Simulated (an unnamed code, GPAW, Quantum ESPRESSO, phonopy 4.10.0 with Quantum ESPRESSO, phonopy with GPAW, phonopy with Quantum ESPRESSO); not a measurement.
# K3HSe (Pm-3m): converging finite-displacement phonons

Aim: how the phonons of K3HSe (Pm-3m) from displaced cells move with one setting.

Method: DFT LDA, scalar-relativistic, plane waves, JTH PAW pseudopotentials (first level), in Quantum ESPRESSO 7.5.

The structure was built from a prototype and need not be the compound's stable phase.

### Step 1. The starting structure

The structure is cubic, space group Pm-3m (No. 221). Conventional cell: a = 6.384 Å, b = 6.384 Å, c = 6.384 Å, α = 90.00°, β = 90.00°, γ = 90.00°. Nearest to H lie 12 K at 4.51 Å. Nearest to Se lie 6 K at 3.19 Å. Nearest to K lie 2 Se at 3.19 Å. Farther neighbours and most contacts between anions are not listed.

### Step 2. A probe with smearing

A cheap run with smearing and empty bands tells whether the crystal has a gap, which sets the smearing width and the k meshes later on.

This step: DFT LDA, scalar-relativistic, plane waves, PAW; PAW set soft_1 (unnamed code).

The input, input.yaml:

```yaml
crystal:
  lattice:
    - [6.384, 0.0, 0.0]
    - [0.0, 6.384, 0.0]
    - [0.0, 0.0, 6.384]
  atoms:
    - { symbol: H, position: [0.0, 0.0, 0.0] }
    - { symbol: Se, position: [0.5, 0.5, 0.5] }
    - { symbol: K, position: [0.5, 0.5, 0.0] }
    - { symbol: K, position: [0.5, 0.0, 0.5] }
    - { symbol: K, position: [0.0, 0.5, 0.5] }
kpoints:
  mp_grid: { grid: [4, 4, 4] }
hamiltonian:
  xc: lda
  pseudopotentials: { kind: paw, paw: { folder: soft_1 }, xc_functional: pbe }
scf:
  occupations: { method: gaussian, width: 0.1 }
output:
  forces: true
  stress: true
  eigenvalues: true
```

The run is started by

```sh
dft run input.yaml --threads 4 --pin off --max-ram 9216MiB --backend cpu --events-out ev --progress --plain --runs-dir out
```

Numbers of over 12 decimals in the logs are rounded to 6 here.

The program printed:

```text
Engine: dft, x86_64-unknown-linux-gnu
Pseudopotentials: kind: paw
Pseudopotential: H, paw, valence charge 1, recommended cutoff 420 eV (normal), soft_1/H.paw
Pseudopotential: Se, paw, valence charge 16, recommended cutoff 420 eV (normal), soft_1/Se.paw
Pseudopotential: K, paw, valence charge 9, recommended cutoff 420 eV (normal), soft_1/K.paw
Functional definition: SPW92
  exchange = slater_x
  correlation = pw_c
Crystal: 5 atoms, lattice volume = 260.183 Å³
Basis set: ecut = 420 eV, 5041 PW (Γ)
Bands: 27, of which v1, the nominal top of the filled ones, is band 22 counted from 1 (21 counted from 0)
Symmetry: 48 space group operations
Space group: Pm-3m (ITA 221), of the structure as read, at distance tolerance 6.4e-5 Å
k-points: 10 of 64
Non-local potential: H, projectors of the file, l = 0: 2, l = 1: 1
Non-local potential: Se, projectors of the file, l = 0: 2, l = 1: 2, l = 2: 3, l = 3: 1
[...]
Σ components = -9889.612695   (vs F -9889.612695, Δ=0.00e0)
--- Forces (eV/Å), atoms counted from 1 ---
  atom   1  H     -0.00000000     0.00000000     0.00000000
  atom   2  Se    -0.00000000     0.00000000    -0.00000000
  atom   3  K     -0.00000000    -0.00000000     0.00000000
  atom   4  K      0.00000000    -0.00000000     0.00000000
  atom   5  K      0.00000000     0.00000000     0.00000000
  max |Σ_I F_I| component: 3.36e-29 eV/Å
--- Stress (GPa, compression-positive) ---
       -1.504067      -0.000000       0.000000
       -0.000000      -1.504067       0.000000
        0.000000       0.000000      -1.504067
  P = ⅓ Tr σ = -1.5041 GPa (-15.041 kbar)
--- Band table (eV; the first three rows and the last of 10) ---
  k-point 0: bands = [... 18 lower, -0.3492, -0.3492, -0.3492, -0.1849, 2.4505, 3.6665, 3.6665, 4.4439]
  k-point 1: bands = [... 18 lower, -0.7405, -0.3669, -0.3669, 0.0749, 2.2652, 3.5000, 3.9432, 4.2191]
  k-point 2: bands = [... 18 lower, -1.0060, -0.3844, -0.3844, 0.2782, 1.9371, 3.5871, 4.0976, 4.0976]
  k-point 9: bands = [... 18 lower, -0.9830, -0.9830, -0.9830, 0.3429, 3.2478, 3.2478, 3.2478, 4.3261]
[key lines of the parts left out:]
SCF converged after 9 iterations
Free energy (F): -9889.612695 eV
Fermi energy:    1.136615 eV
```

Wall time 2.1 s (4 threads of Intel Xeon at 2.70GHz, shared host); peak memory 0.53 GiB; 6.3 s of CPU time.

Worked out from the results:

| Item | Value |
| --- | --- |
| pressure | -1.504 GPa |
| gap on the k-mesh | 1.594 eV |
| volume per atom | 52.04 Å³ |

A gap of 1.6 eV opens on this mesh, so the crystal is taken as an insulator; the start stands at -1.5 GPa.

### Step 3. Relaxing the cell, Quantum ESPRESSO LDA

A level has its own equilibrium cell, which is sought here; levels that aren't relaxed below take the first one's cell. Plane waves with JTH PAW potentials: the basis doesn't move with the atoms and converges with the cutoff.

This step: DFT LDA, scalar-relativistic, plane waves, JTH PAW pseudopotentials (Quantum ESPRESSO 7.5).

The input, relax.py:

```python
import os
import numpy as np
from ase.io import read, write
from ase.calculators.espresso import Espresso, EspressoProfile
from ase.constraints import FixSymmetry
from ase.optimize import BFGS
from ase.filters import FrechetCellFilter

def calculator(label):
    return Espresso(profile=EspressoProfile(command='mpirun -n 4 pw.x -nk 4', pseudo_dir=os.path.abspath('pseudo')), directory=label,
                    pseudopotentials={'H': 'H.upf', 'Se': 'Se.upf', 'K': 'K.upf'}, kpts=(4, 4, 4),
                    input_data=dict(ecutwfc=54.0, ecutrho=270.0, occupations='smearing', smearing='gaussian', degauss=0.002, conv_thr=1e-10,
                                    mixing_beta=0.7, electron_maxstep=200, tprnfor=True, tstress=True, disk_io='none'))

atoms = read('POSCAR')
atoms.set_constraint(FixSymmetry(atoms, symprec=1e-3))
atoms.calc = calculator('relax')
opt = BFGS(FrechetCellFilter(atoms), trajectory='relax.traj')
if not opt.run(fmax=0.002, steps=80):
    raise RuntimeError('relaxation not converged')
print('cell', atoms.cell.cellpar().round(4), 'volume per atom', round(atoms.get_volume() / len(atoms), 4))
```

The input, POSCAR:

```
H  Se K 
 1.0000000000000000
     6.3840000000000003    0.0000000000000000    0.0000000000000000
     0.0000000000000000    6.3840000000000003    0.0000000000000000
     0.0000000000000000    0.0000000000000000    6.3840000000000003
 H   Se  K  
   1   1   3
Direct
  0.0000000000000000  0.0000000000000000  0.0000000000000000
  0.5000000000000000  0.5000000000000000  0.5000000000000000
  0.5000000000000000  0.5000000000000000  0.0000000000000000
  0.5000000000000000  0.0000000000000000  0.5000000000000000
  0.0000000000000000  0.5000000000000000  0.5000000000000000
```

The run is started by

```sh
python relax.py
```

The program printed:

```text
[clock times left out]
Step          Energy          fmax
BFGS:    0    -6990.895581        0.481504
BFGS:    1    -6990.905400        0.472241
BFGS:    2    -6991.097766        0.154876
BFGS:    3    -6991.115216        0.038089
BFGS:    4    -6991.116316        0.002214
BFGS:    5    -6991.116315        0.000040
cell [ 6.0288  6.0288  6.0288 90.     90.     90.    ] volume per atom 43.8241
```

Hardware: 4 MPI ranks.

Relaxation path:

| step | energy less that of the first step (eV) | volume (Å³) |
| --- | --- | --- |
| 1 | 0.0000 | 260.18 |
| 2 | -0.0098 | 259.11 |
| 3 | -0.2022 | 229.81 |
| 4 | -0.2196 | 216.74 |
| 5 | -0.2207 | 219.26 |
| 6 | -0.2207 | 219.12 |

| conventional cell, symmetrised | before | after | change |
| --- | --- | --- | --- |
| a (Å) | 6.384 | 6.029 | -5.6 % |
| b (Å) | 6.384 | 6.029 | -5.6 % |
| c (Å) | 6.384 | 6.029 | -5.6 % |
| volume (Å³/atom) | 52.04 | 43.82 | -15.8 % |

The relaxed structure:

```
H Se K
1.0
     6.02875    0.00000    0.00000
     0.00000    6.02875    0.00000
     0.00000    0.00000    6.02875
H Se K
1 1 3
Direct
  0.00000 0.00000 0.00000
  0.50000 0.50000 0.50000
  0.50000 0.50000 0.00000
  0.50000 0.00000 0.50000
  0.00000 0.50000 0.50000
```

Numbers from this step:

```yaml
volume_per_atom: 43.82 Å³
```

The cutoff is raised for this step, since the stress converges more slowly than the forces and a low one would shrink the cell.

### Step 4. Forces on displaced atoms, Quantum ESPRESSO LDA (own cell)

At the zone centre all cells move alike, so single atoms of the unit cell are moved, by 0.02 Å along the few directions that symmetry leaves unlike. A plane-wave run of another program serves as the yardstick of the series.

The input, forces.py:

```python
import os
import numpy as np
from ase.io import read, write
from ase.calculators.espresso import Espresso, EspressoProfile
from glob import glob

def calculator(label):
    return Espresso(profile=EspressoProfile(command='mpirun -n 4 pw.x -nk 4', pseudo_dir=os.path.abspath('pseudo')), directory=label,
                    pseudopotentials={'H': 'H.upf', 'Se': 'Se.upf', 'K': 'K.upf'}, kpts=(4, 4, 4),
                    input_data=dict(ecutwfc=40.0, ecutrho=200.0, occupations='smearing', smearing='gaussian', degauss=0.002, conv_thr=1e-10,
                                    mixing_beta=0.7, electron_maxstep=200, tprnfor=True, tstress=False, disk_io='none'))

forces = []
for name in sorted(glob('POSCAR-*')):
    atoms = read(name, format='vasp')
    atoms.calc = calculator(name.replace('POSCAR', 'disp'))
    forces.append(atoms.get_forces())
    print(name, 'energy', round(atoms.get_potential_energy(), 6), 'eV  largest force', round(float(abs(forces[-1]).max()), 5), 'eV/A', flush=True)
np.save('forces.npy', np.array(forces))
```

The input, POSCAR:

```
H  Se K 
 1.0000000000000000
     6.0287534000000020    0.0000000000000000    0.0000000000000000
     0.0000000000000000    6.0287534000000020    0.0000000000000000
     0.0000000000000000    0.0000000000000000    6.0287534000000020
 H   Se  K  
   1   1   3
Direct
  0.0000000000000000  0.0000000000000000  0.0000000000000000
  0.5000000000000000  0.5000000000000000  0.5000000000000000
  0.5000000000000000  0.5000000000000000  0.0000000000000000
  0.5000000000000000  0.0000000000000000  0.5000000000000000
  0.0000000000000000  0.5000000000000000  0.5000000000000000
```

The input, displace.py:

```python
import phonopy
from phonopy.interface.calculator import read_crystal_structure, write_supercells_with_displacements

cell, info = read_crystal_structure('POSCAR', interface_mode='vasp')
ph = phonopy.Phonopy(cell, supercell_matrix=[1, 1, 1], primitive_matrix='P')
ph.generate_displacements(distance=0.02)
write_supercells_with_displacements('vasp', ph.supercell, ph.supercells_with_displacements)
ph.save('phonopy_disp.yaml')
print(len(ph.supercells_with_displacements), 'displaced supercells of', len(ph.supercell), 'atoms')
```

The run is started by

```sh
python displace.py
python forces.py
```

The program printed:

```text
POSCAR-001 energy -6991.1073 eV  largest force 0.00677 eV/A
POSCAR-002 energy -6991.10645 eV  largest force 0.08058 eV/A
POSCAR-003 energy -6991.106791 eV  largest force 0.06685 eV/A
```

Hardware: 4 MPI ranks.

The largest force components lie between 0.0068 and 0.081 eV/Å. The forces are taken at 40 Ry, well under the cutoff of the relaxation, so they carry a larger basis error.

### Step 5. From forces to phonons, Quantum ESPRESSO LDA (own cell)

Forces over shifts give the constants, symmetry fills in the rest, and the drift of the forces is removed so that the acoustic modes vanish at Γ.

The input, phonons.py:

```python
import numpy as np
import phonopy

ph = phonopy.load('phonopy_disp.yaml', produce_fc=False, is_nac=False)
f = np.load('forces.npy')
ph.forces = f - f.mean(axis=1, keepdims=True)
ph.produce_force_constants()
ph.symmetrize_force_constants()
ph.run_qpoints([[0, 0, 0]])
print('THz', np.round(ph.qpoints.frequencies[0], 3))
ph.set_irreps([0, 0, 0], degeneracy_tolerance=0.05)
ph.show_irreps()
```

The run is started by

```sh
python phonons.py
```

The program printed:

```text
THz [-7.778 -7.778 -7.778 -1.062 -1.062 -1.062 -0.    -0.     0.     3.042
  3.042  3.042  6.335  6.335  6.335]

-------------------------------
  Irreducible representations
-------------------------------
q-point: [0. 0. 0.]
Point group: m-3m
Point group at q-point: m-3m

Original rotation matrices:

     1         2         3         4         5         6
 --------  --------  --------  --------  --------  --------
  1  0  0  -1  0  0   0 -1  0   0  1  0  -1  0  0   1  0  0
  0  1  0   0 -1  0   1  0  0  -1  0  0   0 -1  0   0  1  0
  0  0  1   0  0 -1   0  0  1   0  0 -1   0  0  1   0  0 -1

     7         8         9        10        11        12
 --------  --------  --------  --------  --------  --------
  0  1  0   0 -1  0   1  0  0  -1  0  0   0 -1  0   0  1  0
 -1  0  0   1  0  0   0 -1  0   0  1  0  -1  0  0   1  0  0
  0  0  1   0  0 -1   0  0 -1   0  0  1   0  0 -1   0  0  1

    13        14        15        16        17        18
 --------  --------  --------  --------  --------  --------
 -1  0  0   1  0  0   0  1  0   0 -1  0   0  0  1   0  0 -1
  0  1  0   0 -1  0   1  0  0  -1  0  0   1  0  0  -1  0  0
  0  0 -1   0  0  1   0  0 -1   0  0  1   0  1  0   0 -1  0

    19        20        21        22        23        24
 --------  --------  --------  --------  --------  --------
  0  0  1   0  0 -1   0  0  1   0  0 -1   0  0  1   0  0 -1
  0 -1  0   0  1  0  -1  0  0   1  0  0   0  1  0   0 -1  0
  1  0  0  -1  0  0   0 -1  0   0  1  0  -1  0  0   1  0  0

    25        26        27        28        29        30
 --------  --------  --------  --------  --------  --------
  0  0 -1   0  0  1   0  0 -1   0  0  1   0  0 -1   0  0  1
  1  0  0  -1  0  0   0 -1  0   0  1  0  -1  0  0   1  0  0
  0 -1  0   0  1  0  -1  0  0   1  0  0   0  1  0   0 -1  0

    31        32        33        34        35        36
 --------  --------  --------  --------  --------  --------
  0  0 -1   0  0  1   0  1  0   0 -1  0   1  0  0  -1  0  0
[...]
37        38        39        40        41        42
 --------  --------  --------  --------  --------  --------
[...]
43        44        45        46        47        48
 --------  --------  --------  --------  --------  --------
[...]
Transformation matrix:

 1.000  0.000  0.000
 0.000  1.000  0.000
 0.000  0.000  1.000

Rotation matrices after transformation matrix:

     E         i        C4        S4       C4^2       sgh
 --------  --------  --------  --------  --------  --------
[...]
C4        S4       C4^2       sgh       C2        sgd
 --------  --------  --------  --------  --------  --------
[...]
C4^2       sgh       C2        sgd       C3        S6
 --------  --------  --------  --------  --------  --------
[...]
C2        sgd       C3        S6        C4        S4
 --------  --------  --------  --------  --------  --------
[...]
C3        S6        C2        sgd       C3        S6
 --------  --------  --------  --------  --------  --------
[...]
C4        S4        C3        S6        C4        S4
 --------  --------  --------  --------  --------  --------
[...]
0  1  0   0 -1  0   0  0  1   0  0 -1   0  0  1   0  0 -1
  1  0  0  -1  0  0   1  0  0  -1  0  0   0 -1  0   0  1  0

    C3        S6        C2        sgd       C3        S6
 --------  --------  --------  --------  --------  --------
  0 -1  0   0  1  0  -1  0  0   1  0  0   0 -1  0   0  1  0
  0  0  1   0  0 -1   0  0  1   0  0 -1   0  0 -1   0  0  1
 -1  0  0   1  0  0   0  1  0   0 -1  0   1  0  0  -1  0  0

    C2        sgd       C3        S6        C4        S4
 --------  --------  --------  --------  --------  --------
 -1  0  0   1  0  0   0  1  0   0 -1  0   1  0  0  -1  0  0
  0  0 -1   0  0  1   0  0 -1   0  0  1   0  0 -1   0  0  1
  0 -1  0   0  1  0  -1  0  0   1  0  0   0  1  0   0 -1  0

Character table:

  1 (  -7.778): T1u
    ( 3,   0.0) ( 3, 180.0) ( 1,   0.0) ( 1, 180.0) ( 1, 180.0) ( 1,   0.0)
    ( 1,   0.0) ( 1, 180.0) ( 1, 180.0) ( 1,   0.0) ( 1, 180.0) ( 1,   0.0)
    ( 1, 180.0) ( 1,   0.0) ( 1, 180.0) ( 1,   0.0) ( 0,   0.0) ( 0,   0.0)
    ( 1, 180.0) ( 1,   0.0) ( 0,   0.0) ( 0,   0.0) ( 1,   0.0) ( 1, 180.0)
    ( 0,   0.0) ( 0,   0.0) ( 1, 180.0) ( 1,   0.0) ( 0,   0.0) ( 0,   0.0)
    ( 1,   0.0) ( 1, 180.0) ( 0,   0.0) ( 0,   0.0) ( 1,   0.0) ( 1, 180.0)
    ( 0,   0.0) ( 0,   0.0) ( 1, 180.0) ( 1,   0.0) ( 0,   0.0) ( 0,   0.0)
    ( 1, 180.0) ( 1,   0.0) ( 0,   0.0) ( 0,   0.0) ( 1,   0.0) ( 1, 180.0)

  4 (  -1.062): T2u
    ( 3,   0.0) ( 3, 180.0) ( 1, 180.0) ( 1,   0.0) ( 1, 180.0) ( 1,   0.0)
    ( 1, 180.0) ( 1,   0.0) ( 1, 180.0) ( 1,   0.0) ( 1,   0.0) ( 1, 180.0)
    ( 1, 180.0) ( 1,   0.0) ( 1,   0.0) ( 1, 180.0) ( 0,   0.0) ( 0,   0.0)
    ( 1,   0.0) ( 1, 180.0) ( 0,   0.0) ( 0,   0.0) ( 1, 180.0) ( 1,   0.0)
    ( 0,   0.0) ( 0,   0.0) ( 1,   0.0) ( 1, 180.0) ( 0,   0.0) ( 0,   0.0)
    ( 1, 180.0) ( 1,   0.0) ( 0,   0.0) ( 0,   0.0) ( 1, 180.0) ( 1,   0.0)
    ( 0,   0.0) ( 0,   0.0) ( 1,   0.0) ( 1, 180.0) ( 0,   0.0) ( 0,   0.0)
    ( 1,   0.0) ( 1, 180.0) ( 0,   0.0) ( 0,   0.0) ( 1, 180.0) ( 1,   0.0)

  7 (  -0.000): T1u
[...]
10 (   3.042): T1u
[...]
13 (   6.335): T1u
    ( 3,   0.0) ( 3, 180.0) ( 1,   0.0) ( 1, 180.0) ( 1, 180.0) ( 1,   0.0)
    ( 1,   0.0) ( 1, 180.0) ( 1, 180.0) ( 1,   0.0) ( 1, 180.0) ( 1,   0.0)
    ( 1, 180.0) ( 1,   0.0) ( 1, 180.0) ( 1,   0.0) ( 0,   0.0) ( 0,   0.0)
    ( 1, 180.0) ( 1,   0.0) ( 0,   0.0) ( 0,   0.0) ( 1,   0.0) ( 1, 180.0)
    ( 0,   0.0) ( 0,   0.0) ( 1, 180.0) ( 1,   0.0) ( 0,   0.0) ( 0,   0.0)
    ( 1,   0.0) ( 1, 180.0) ( 0,   0.0) ( 0,   0.0) ( 1,   0.0) ( 1, 180.0)
    ( 0,   0.0) ( 0,   0.0) ( 1, 180.0) ( 1,   0.0) ( 0,   0.0) ( 0,   0.0)
    ( 1, 180.0) ( 1,   0.0) ( 0,   0.0) ( 0,   0.0) ( 1,   0.0) ( 1, 180.0)
```

Worked out from the results:

```yaml
highest_optical_zone_centre_mode_no_lo_to_term: 211.3 cm⁻¹
lowest_optical_zone_centre_mode: -259.4 cm⁻¹
```

No LO-TO term; unit eigenvectors of the mass-weighted matrix. The modes at Γ (shares of kinetic energy by element, %) (negative means imaginary):

| mode | frequency (cm⁻¹) | symmetry | H % | Se % | K % |
| --- | --- | --- | --- | --- | --- |
| 1 | -259.4 | T1u | 90 | 1 | 9 |
| 2 | -259.4 | T1u | 90 | 1 | 9 |
| 3 | -259.4 | T1u | 90 | 1 | 9 |
| 4 | -35.4 | T2u | 0 | 0 | 100 |
| 5 | -35.4 | T2u | 0 | 0 | 100 |
| 6 | -35.4 | T2u | 0 | 0 | 100 |
| 7 | 0.0 | T1u | 1 | 40 | 59 |
| 8 | 0.0 | T1u | 1 | 40 | 59 |
| 9 | 0.0 | T1u | 1 | 40 | 59 |
| 10 | 101.5 | T1u | 10 | 33 | 57 |
| 11 | 101.5 | T1u | 10 | 33 | 57 |
| 12 | 101.5 | T1u | 10 | 33 | 57 |
| 13 | 211.3 | T1u | 0 | 25 | 74 |
| 14 | 211.3 | T1u | 0 | 25 | 74 |
| 15 | 211.3 | T1u | 0 | 25 | 74 |

Displacements in mode 2 (-259.4 cm⁻¹), the largest set to 1:
```
H1   0.00 -0.01  1.00
Se2  0.00  0.00  0.01
K3   0.00  0.00  0.02
K4   0.00  0.00 -0.03
K5   0.00  0.00 -0.03
```

Displacements in mode 15 (211.3 cm⁻¹), the largest set to 1:
```
H1   0.02  0.14 -0.34
Se2  0.02  0.17 -0.41
K3   0.00  0.03  1.00
K4   0.00 -0.41 -0.08
K5  -0.05  0.03 -0.08
```

The lowest optical mode at Γ is imaginary, 259i cm⁻¹.

### Step 6. Forces on displaced atoms, shift 0.02 Å

A small shift can drown in the noise of the forces and a large one picks up anharmonic terms, so the shift is scanned. Plane waves don't move with the atoms and converge with the cutoff; the PAW setups add fixed atomic parts.

This step: DFT LDA, scalar-relativistic, plane waves, GPAW PAW setups (GPAW 26.7.0).

The input, forces.py:

```python
import os
import numpy as np
from ase.io import read, write
from gpaw import GPAW, PW, FermiDirac
from glob import glob
from ase.parallel import parprint, world

def calculator(label):
    return GPAW(mode=PW(650), xc='LDA', kpts={'size': (4, 4, 4), 'gamma': True}, occupations=FermiDirac(0.01),
                convergence={'forces': 1e-4, 'density': 1e-7}, maxiter=200, txt=label + '.txt')

forces = []
for name in sorted(glob('POSCAR-*')):
    atoms = read(name, format='vasp')
    atoms.calc = calculator(name.replace('POSCAR', 'disp'))
    forces.append(atoms.get_forces())
    parprint(name, 'energy', round(atoms.get_potential_energy(), 6), 'eV  largest force', round(float(abs(forces[-1]).max()), 5), 'eV/A', flush=True)
if world.rank == 0:
    np.save('forces.npy', np.array(forces))
```

POSCAR is that of step 4.

displace.py is that of step 4.

The run is started by

```sh
python displace.py
mpirun -n 4 gpaw python forces.py
```

The program printed:

```text
POSCAR-001 energy -13.971306 eV  largest force 0.00678 eV/A
POSCAR-002 energy -13.970467 eV  largest force 0.07957 eV/A
POSCAR-003 energy -13.970803 eV  largest force 0.0659 eV/A
```

The largest force components lie between 0.0068 and 0.080 eV/Å.

[end of part 1 of 3]

[Host names and launcher messages were left out of these logs when they were recorded.]

[Logs are printed without paths, hosts, clocks, repeated set-up lines and the standing remarks that a program may print on its own settings, such as how far it seeks lower states.]

[Hosts, paths, dates, database ids (printed as entryN), source tags and the programs' standing remarks are cut or masked in the printed files.]
